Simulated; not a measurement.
# Be10PtAu (Au on 50 % of the Pt sites, one arrangement): spectral function in the small cell's zone, part 2 of 2

How much of the parent's band structure survives the second element in Be10PtAu (Au on 50 % of the Pt sites, one arrangement)? Spin–orbit coupling is left out of the bands unless a step names it.

DFT, PBE, plane-wave PAW, default files, scalar-relativistic (the session's first sound run).

So far. Step 3 (Effective bands): The largest force component on a free atom is 0.015 eV/Å, so the atoms are at rest for these settings too. At the Fermi level the DOS is 2.95 states/eV a cell.

The structure was built from a prototype and need not be the compound's stable phase.

## Step 4: With r²SCAN

This step: DFT, r2SCAN, plane-wave PAW, default files, scalar-relativistic.

The run is repeated with r²SCAN on the same cell, to see how much the levels hang on the functional.

input.yaml

```yaml
crystal:
  lattice:
    - [6.02980207, 0.0, 0.0]
    - [0.0, 6.02980207, 0.0]
    - [0.0, 0.0, 6.02980207]
  atoms:
    - { symbol: Au, position: [0.0, 0.0, 0.0] }
    - { symbol: Pt, position: [0.5, 0.5, 0.0] }
    - { symbol: Au, position: [0.5, 0.0, 0.5] }
    - { symbol: Pt, position: [0.0, 0.5, 0.5] }
    - { symbol: Be, position: [0.626688448, 0.378704548, 0.626688448] }
    - { symbol: Be, position: [0.1233644285, 0.8709678523, 0.6233644285] }
    - { symbol: Be, position: [0.126688448, 0.378704548, 0.126688448] }
    - { symbol: Be, position: [0.6233644285, 0.8709678523, 0.1233644285] }
    - { symbol: Be, position: [0.626688448, 0.621295452, 0.373311552] }
    - { symbol: Be, position: [0.1233644285, 0.1290321477, 0.3766355715] }
    - { symbol: Be, position: [0.126688448, 0.621295452, 0.873311552] }
    - { symbol: Be, position: [0.6233644285, 0.1290321477, 0.8766355715] }
    - { symbol: Be, position: [0.373311552, 0.621295452, 0.626688448] }
    - { symbol: Be, position: [0.8766355715, 0.1290321477, 0.6233644285] }
    - { symbol: Be, position: [0.873311552, 0.621295452, 0.126688448] }
    - { symbol: Be, position: [0.3766355715, 0.1290321477, 0.1233644285] }
    - { symbol: Be, position: [0.373311552, 0.378704548, 0.373311552] }
    - { symbol: Be, position: [0.8766355715, 0.8709678523, 0.3766355715] }
    - { symbol: Be, position: [0.873311552, 0.378704548, 0.873311552] }
    - { symbol: Be, position: [0.3766355715, 0.8709678523, 0.8766355715] }
    - { symbol: Be, position: [0.75, 0.7374298262, 0.75] }
    - { symbol: Be, position: [0.25, 0.2625701738, 0.75] }
    - { symbol: Be, position: [0.25, 0.7374298262, 0.25] }
    - { symbol: Be, position: [0.75, 0.2625701738, 0.25] }
kpoints:
  mp_grid: { grid: [6, 6, 6] }
scf:
  occupations: { method: fermi_dirac, width: 0.05 }
  n_extra_bands: 25
hamiltonian:
  xc: r2scan
  pseudopotentials: { kind: paw }
output:
  forces: true
  stress: true
  eigenstates:
    kpoints:
      - [0.0, 0.0, 0.0]
      - [0.0, 0.0, -0.1]
      - [0.0, 0.0, -0.2]
      - [0.0, 0.0, -0.3]
      - [0.0, 0.0, -0.4]
      - [0.0, 0.0, -0.5]
      # [... 33 more points ...]
      - [0.25, 0.0, 0.0]
      - [0.125, 0.0, 0.0]
    e_range: [-9.0, 4.0]
    unfold: { supercell_matrix: [[-1, 1, 1], [1, -1, 1], [1, 1, -1]] }
```

Launch:

```
dft run input.yaml --threads 4 --pin off --max-ram 12288MiB --backend cpu --events-out ev --progress --plain --runs-dir out
```

Elapsed: 46 s, on 4 threads of Intel Xeon Platinum 8488C (Sapphire Rapids), shared host; peak memory 1.5 GiB; 3 min of CPU time.

Numbers from this step:

```yaml
free_energy: -53274.2575 eV
energy_at_zero_smearing: -53274.2462 eV
smearing_term_ts: 0.02254 eV
fermi_energy: 12.95 eV
pressure: 0.3596 GPa
```

A(k,E), total over k along the path and E. Zero: Fermi level.

Values in eV⁻¹, 12 rows by 16 columns, each cell a mean:
```
2.56 0.13 0.01 0.01 0.01 0.18 0.98 1.07 2.21 3.15 2.16 1.42 1.13 0.87 0.27 0.01
0.40 0.16 0.02 0.01 0.02 0.13 0.89 0.44 0.64 0.18 0.73 1.40 1.25 0.50 0.04 0.02
0.10 0.67 0.10 0.04 0.06 0.73 0.16 0.65 0.12 0.10 0.09 0.08 0.07 0.50 0.21 0.05
1.27 0.32 0.88 0.90 0.91 0.20 0.05 0.65 1.08 1.42 0.32 0.06 0.04 0.10 1.00 0.91
1.67 1.10 0.08 0.11 0.11 0.09 0.21 0.39 1.27 1.45 1.73 0.68 0.10 0.41 0.73 0.16
0.11 1.53 0.42 0.45 0.84 0.95 1.12 0.70 0.68 0.18 0.56 1.32 1.63 0.68 0.16 0.70
0.09 0.43 2.03 0.64 0.27 0.75 0.96 1.24 0.10 0.09 0.51 0.98 1.25 1.07 0.25 0.36
0.99 0.97 1.32 1.51 1.64 1.20 0.87 0.80 1.04 1.00 0.87 0.21 0.20 0.86 1.03 1.24
0.70 0.58 0.83 2.26 2.05 1.60 1.43 0.99 0.63 0.70 0.77 1.63 1.68 1.71 2.50 2.51
0.77 1.17 2.09 2.04 1.56 1.37 1.53 1.39 1.06 0.78 1.31 1.33 1.29 1.26 1.08 1.65
3.28 2.69 1.13 0.43 0.86 1.29 1.39 2.34 3.02 3.26 2.54 1.90 1.84 1.40 0.69 0.74
0.32 0.62 1.31 1.79 1.81 1.34 1.49 0.72 0.33 0.33 0.63 0.75 0.20 0.94 2.50 1.82
```
Columns: k along the path (Å⁻¹) from 0 to 4.68 (not evenly spaced); rows upwards: E (eV) from -8.7 to 2.68.

Peaks of A(k,E) at the labelled points: for each region the eleven nearest the zero at most, each over 6 % of that point's highest, and the highest may be left out; weight and spread sum the levels within three half widths or 0.3 eV, so near peaks share levels. Peaks of the spectral function, the first 40 of 59 rows:

```tsv
point	weight on	E (eV)	A (1/eV)	weight near the peak	rms spread of levels (eV)
Γ	total	-7.46	5.865	1.726	0
Γ	total	-7.08	5.628	2.125	0.06
Γ	total	-6.04	1.36	0.372	0
Γ	total	-5.48	1.945	0.622	0.028
Γ	total	-4.48	3.233	0.999	0
Γ	total	-1.3	2.606	2.585	0.128
Γ	total	-1	6.529	1.982	0
Γ	total	-0.6	1.717	0.418	0
Γ	total	2	3.46	0.993	0
Γ	total	2.54	9.129	2.958	0.021
X	total	-8.48	3.378	1	-
X	total	-8.06	3.401	1	0
X	total	-6.72	3.389	1.5	0.087
X	total	-5.98	2.184	1.5	0.14
X	total	-5.68	3.889	1.5	0.094
X	total	-5.5	2.685	1.5	0.094
X	total	-4.98	6.156	2.5	0.081
X	total	-3.16	1.704	0.5	0
X	total	-2.7	1.699	0.5	0
X	total	-0.8	3.179	1	0
U	total	-6.62	1.581	0.783	0.124
U	total	-6.38	1.807	0.783	0.124
U	total	-5.94	3.159	1.21	0.099
U	total	-5.04	2.925	1.49	0.104
U	total	-4.84	2.959	1.49	0.104
U	total	-4	2.665	0.886	0.089
U	total	-3.66	1.341	0.333	-
U	total	-2.4	2.275	0.989	0.081
U	total	0.06	3.146	0.983	0
K	total	-7.18	1.791	0.635	0.117
K	total	-6.76	2.235	0.73	0.05
K	total	-6	2.254	0.614	0
K	total	-5.6	2.883	0.761	0
K	total	-5.28	3.217	0.887	-
K	total	-4.78	2.672	0.898	0.098
K	total	-3.9	3.205	0.977	-
K	total	-2.76	1.09	0.256	0
K	total	-2.46	2.411	0.771	0.051
K	total	0.08	3.14	0.985	0
L	total	-6.2	1.916	0.5	0
```

## Step 5: Outcome

```
least gap of the main run, on its meshes and path                                                       : under 0.05 eV or none
weight of the stored levels near the edges (6 eV each way at most) held by levels of under half a state : 17 %, in 6.2 levels a point
strongest listed peak within 13 eV of the zero, at 1486.7 eV                                            : 5.5 eV binding, mostly Pt 5d
strongest listed peak within 13 eV of the zero, at 21.2 eV                                              : 5.5 eV binding, mostly Pt 5d
Au 5d centre of the filled part                                                                         : -6.54 eV (9.7 states an atom)
```

In words: In Be10PtAu (Au on 50 % of the Pt sites, one arrangement), 60 % of the unfolded weight of the stored levels near the edges (6 eV each way at most) lies in levels of weight 0.8 or more, which follow one band of the small cell, and 17 % in levels under 0.5; close or degenerate levels can share a band's weight without a visible splitting, and the cell has no clear gap on its mesh. At 21.2 eV the valence spectrum has its highest listed peaks within 10.8 eV at 3.3 eV (mixed, Pt 5d leading), 5.5 eV (Pt 5d) and 6.9 eV (Au 5d). At 1486.7 eV the valence spectrum has its highest listed peaks within 13 eV at 3.4 eV (Pt 5d), 5.5 eV (Pt 5d), 6.2 eV (Au 5d) and 6.9 eV (Au 5d). The shell named is the one with most of the intensity, cross sections included, not always the one with most states there. Semilocal functionals put filled localised shells such as Au 5d too near the top of the filled states. Spin–orbit coupling is left out, which matters for the heavy atoms here. Point labels of the unfolded spectra are those of the small cell's ideal zone; band tables of other cells use their own zones, and a strained cell shifts the points a little. One cell of 24 atoms and one direction of each star were sampled; over many such cells the split levels would merge into broadened bands.

[Logs are printed without paths, hosts, clocks, repeated set-up lines and the standing remarks that a program may print on its own settings, such as how far it seeks lower states.]

[Hosts, paths, dates, database ids (printed as entryN), source tags and the programs' standing remarks are cut or masked in the printed files.]

[Maps of the electrostatic potential energy from the program leave out the sawtooth potential of an applied field or a dipole correction, so their vacuum need not be flat; work functions include it.]
